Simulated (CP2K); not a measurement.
# NEXAFS of 2-mercaptopyrimidine from linear-response TDDFT, part 2 of 2

Where do the core excitations of 2-mercaptopyrimidine lie (S L₂,₃ edge), and which settings decide that?

CP2K 2026.2; core excitations of 2-mercaptopyrimidine by linear-response TDDFT with core-valence separation.

So far. Step 2 (Relaxing the start structure): The optimisation converged. Bond lengths (Å): S1–C2 1.762, C2–N3 1.349, C2–N7 1.350, N3–C4 1.342, C4–C5 1.396, C5–C6 1.396, C6–N7 1.342, S–H 1.351, C–H 1.088 to 1.093. Step 4 (GW2X correction, S L₂,₃ edge): The lowest line over the strength cut lies at 167.11 eV, against 163.61 eV (PBEh(45%), aug-cc-pVDZ).

### Step 5. Another functional, S L₂,₃ edge

Level of this step: core excitations by linear-response TDDFT with core-valence separation, all-electron GAPW, PBEh(60%), spin-orbit coupling (CP2K).

Changed: functional from PBEh(45%) to PBEh(60%).

run.inp

```
&GLOBAL
  PROJECT mol
  RUN_TYPE ENERGY
  PRINT_LEVEL LOW
  PREFERRED_DIAG_LIBRARY SCALAPACK
&END GLOBAL
&FORCE_EVAL
  &DFT
    BASIS_SET_FILE_NAME EMSL_BASIS_SETS
    POTENTIAL_FILE_NAME POTENTIAL
    AUTO_BASIS RI_XAS MEDIUM
    CHARGE 0
    &MGRID
      CUTOFF 300
      REL_CUTOFF 50
      NGRIDS 5
    &END MGRID
    &QS
      METHOD GAPW
    &END QS
    &POISSON
      PERIODIC NONE
      PSOLVER WAVELET
    &END POISSON
    &SCF
      SCF_GUESS ATOMIC
      EPS_SCF 1.0E-07
      MAX_SCF 60
    &END SCF
    &RELATIVISTIC
      METHOD ZORA
      ZORA_TYPE MP
      TRANSFORMATION ATOM
    &END RELATIVISTIC
    &XC
      &XC_FUNCTIONAL
        &HYB_GGA_XC_PBEH
          _BETA 0.60
        &END HYB_GGA_XC_PBEH
      &END XC_FUNCTIONAL
      &HF
        FRACTION 0.6
        &MEMORY
          MAX_MEMORY 4800
        &END MEMORY
      &END HF
    &END XC
    &XAS_TDP
      &DONOR_STATES
        DEFINE_EXCITED BY_INDEX
        ATOM_LIST 1
        STATE_TYPES 2p
        N_SEARCH 11
        LOCALIZE
      &END DONOR_STATES
      TAMM_DANCOFF T
      N_EXCITED 16
      EXCITATIONS RCS_SINGLET
      EXCITATIONS RCS_TRIPLET
      SOC
      GRID S 150 200
      &KERNEL
        RI_REGION 3
        &XC_FUNCTIONAL
          &HYB_GGA_XC_PBEH
            _BETA 0.60
          &END HYB_GGA_XC_PBEH
        &END XC_FUNCTIONAL
        &EXACT_EXCHANGE
          FRACTION 0.6
        &END EXACT_EXCHANGE
      &END KERNEL
    &END XAS_TDP
    &LOCALIZE
    &END LOCALIZE
  &END DFT
  &SUBSYS
    &CELL
      ABC 14 14 14
      PERIODIC NONE
    &END CELL
    &TOPOLOGY
      &CENTER_COORDINATES
      &END CENTER_COORDINATES
    &END TOPOLOGY
    &COORD
      S     2.853385   -0.515882   -0.359146
      C     1.124741   -0.241313   -0.155383
      N     0.353799   -1.279592   -0.537815
      C    -0.967822   -1.096734   -0.396189
      C    -1.515751    0.083156    0.109891
      C    -0.611962    1.082713    0.473114
      N     0.717259    0.941991    0.350015
      H     3.192719    0.701739    0.119091
      H    -1.602956   -1.931774   -0.701747
      H    -2.589892    0.218061    0.217905
      H    -0.953518    2.037635    0.880263
    &END COORD
    &KIND S
      BASIS_SET aug-cc-pVDZ
      POTENTIAL ALL
    &END KIND
    &KIND C
      BASIS_SET aug-cc-pVDZ
      POTENTIAL ALL
    &END KIND
    &KIND N
      BASIS_SET aug-cc-pVDZ
      POTENTIAL ALL
    &END KIND
    &KIND H
      BASIS_SET aug-cc-pVDZ
      POTENTIAL ALL
    &END KIND
  &END SUBSYS
&END FORCE_EVAL
```

Launch:

```
$ OMP_NUM_THREADS=2 cp2k.psmp -i run.inp -o run.out
```

Numbers of over 12 decimals in the logs are rounded to 6 here.

Log:

```text
 [... SCF ...]
 Total energy:                                              -663.884566
 [...]
  # Start of calculations for donor state of type 2p for atom   1 of kind S
    The following localized MO(s) have been associated with the donor state(s)
    based on the overlap with the components of a minimal STO basis:
                                             Spin   MO index     overlap(sum)
                                                1          9          1.62971
[...]
1        11      1.000
    Calculations done:
    First singlet XAS excitation energy (eV):                166.725092
    First triplet XAS excitation energy (eV):                166.418110
    First SOC XAS excitation energy (eV):                    166.088536
  !===========================================================================!
  !     End of TDDFPT driven X-rays absorption spectroscopy calculations      !
  !===========================================================================!
 ENERGY| Total FORCE_EVAL ( QS ) energy [hartree]           -663.884566
```

It took 98 s on 2 threads of Arm Neoverse V1, shared host; peak memory 2.4 GiB; 2.8 min of CPU time.

The lowest line over the strength cut lies at 166.31 eV, against 163.61 eV (PBEh(45%), aug-cc-pVDZ).

### Step 6. Another basis, S L₂,₃ edge

Changed: basis from aug-cc-pVDZ to pc-1.

run.inp

```
&GLOBAL
  PROJECT mol
  RUN_TYPE ENERGY
  PRINT_LEVEL LOW
  PREFERRED_DIAG_LIBRARY SCALAPACK
&END GLOBAL
&FORCE_EVAL
  &DFT
    BASIS_SET_FILE_NAME EMSL_BASIS_SETS
    POTENTIAL_FILE_NAME POTENTIAL
    AUTO_BASIS RI_XAS MEDIUM
    CHARGE 0
    &MGRID
      CUTOFF 300
      REL_CUTOFF 50
      NGRIDS 5
    &END MGRID
    &QS
      METHOD GAPW
    &END QS
    &POISSON
      PERIODIC NONE
      PSOLVER WAVELET
    &END POISSON
    &SCF
      SCF_GUESS ATOMIC
      EPS_SCF 1.0E-07
      MAX_SCF 60
    &END SCF
    &RELATIVISTIC
      METHOD ZORA
      ZORA_TYPE MP
      TRANSFORMATION ATOM
    &END RELATIVISTIC
    &XC
      &XC_FUNCTIONAL
        &HYB_GGA_XC_PBEH
          _BETA 0.45
        &END HYB_GGA_XC_PBEH
      &END XC_FUNCTIONAL
      &HF
        FRACTION 0.45
        &MEMORY
          MAX_MEMORY 4800
        &END MEMORY
      &END HF
    &END XC
    &XAS_TDP
      &DONOR_STATES
        DEFINE_EXCITED BY_INDEX
        ATOM_LIST 1
        STATE_TYPES 2p
        N_SEARCH 11
        LOCALIZE
      &END DONOR_STATES
      TAMM_DANCOFF T
      N_EXCITED 16
      EXCITATIONS RCS_SINGLET
      EXCITATIONS RCS_TRIPLET
      SOC
      GRID S 150 200
      &KERNEL
        RI_REGION 3
        &XC_FUNCTIONAL
          &HYB_GGA_XC_PBEH
            _BETA 0.45
          &END HYB_GGA_XC_PBEH
        &END XC_FUNCTIONAL
        &EXACT_EXCHANGE
          FRACTION 0.45
        &END EXACT_EXCHANGE
      &END KERNEL
    &END XAS_TDP
    &LOCALIZE
    &END LOCALIZE
  &END DFT
  &SUBSYS
    &CELL
      ABC 14 14 14
      PERIODIC NONE
    &END CELL
    &TOPOLOGY
      &CENTER_COORDINATES
      &END CENTER_COORDINATES
    &END TOPOLOGY
    &COORD
      S     2.853385   -0.515882   -0.359146
      C     1.124741   -0.241313   -0.155383
      N     0.353799   -1.279592   -0.537815
      C    -0.967822   -1.096734   -0.396189
      C    -1.515751    0.083156    0.109891
      C    -0.611962    1.082713    0.473114
      N     0.717259    0.941991    0.350015
      H     3.192719    0.701739    0.119091
      H    -1.602956   -1.931774   -0.701747
      H    -2.589892    0.218061    0.217905
      H    -0.953518    2.037635    0.880263
    &END COORD
    &KIND S
      BASIS_SET pc-1
      POTENTIAL ALL
    &END KIND
    &KIND C
      BASIS_SET pc-1
      POTENTIAL ALL
    &END KIND
    &KIND N
      BASIS_SET pc-1
      POTENTIAL ALL
    &END KIND
    &KIND H
      BASIS_SET pc-1
      POTENTIAL ALL
    &END KIND
  &END SUBSYS
&END FORCE_EVAL
```

Log:

```text
 [... SCF ...]
 Total energy:                                              -663.767972
 [...]
  # Start of calculations for donor state of type 2p for atom   1 of kind S
    The following localized MO(s) have been associated with the donor state(s)
    based on the overlap with the components of a minimal STO basis:
                                             Spin   MO index     overlap(sum)
                                                1          9          1.61886
[...]
1        11      1.000
    Calculations done:
    First singlet XAS excitation energy (eV):                163.355894
    First triplet XAS excitation energy (eV):                163.133173
    First SOC XAS excitation energy (eV):                    162.773473
  !===========================================================================!
  !     End of TDDFPT driven X-rays absorption spectroscopy calculations      !
  !===========================================================================!
 ENERGY| Total FORCE_EVAL ( QS ) energy [hartree]           -663.767972
```

Run time: 59 s. Hardware: 2 threads; peak memory 1.6 GiB.

The lowest line over the strength cut lies at 162.97 eV, against 163.61 eV (PBEh(45%), aug-cc-pVDZ).

```
                  atom  energy (eV)  states  strength, one atom
S1 (bonded to C and H)       162.97       1              0.0020
                             163.25       1              0.0015
                             163.92       1              0.0004
                             164.01       2              0.0004
```

### Step 7. The S L₂,₃ edge level by level

```
           level  exact exchange (%)  S1 (eV)
       PBEh(45%)                  45    163.7
       PBEh(60%)                  60    166.4
PBEh(45%) + GW2X                  45    167.2
```

First maxima of the broadened partial spectra.

### Step 8. Outcome

```
S L₂,₃ edge, leading lines, PBEh(45%) + GW2X : S1 168.48 eV
```

**Reading.** Lines are vertical, at one geometry, with no vibrational structure. GW2X ionisation energies and lines can be off by 1 to 2 eV either way, and a good line position may hide errors that cancel. Rydberg lines, and the discretised continuum above threshold, depend on the basis and the box.

[Banner, clock and machine lines of the logs are left out without a mark of their own.]

[Logs are printed without paths, hosts, clocks, repeated set-up lines and the standing remarks that a program may print on its own settings, such as how far it seeks lower states.]

[Hosts, paths, dates, database ids (printed as entryN), source tags and the programs' standing remarks are cut or masked in the printed files.]
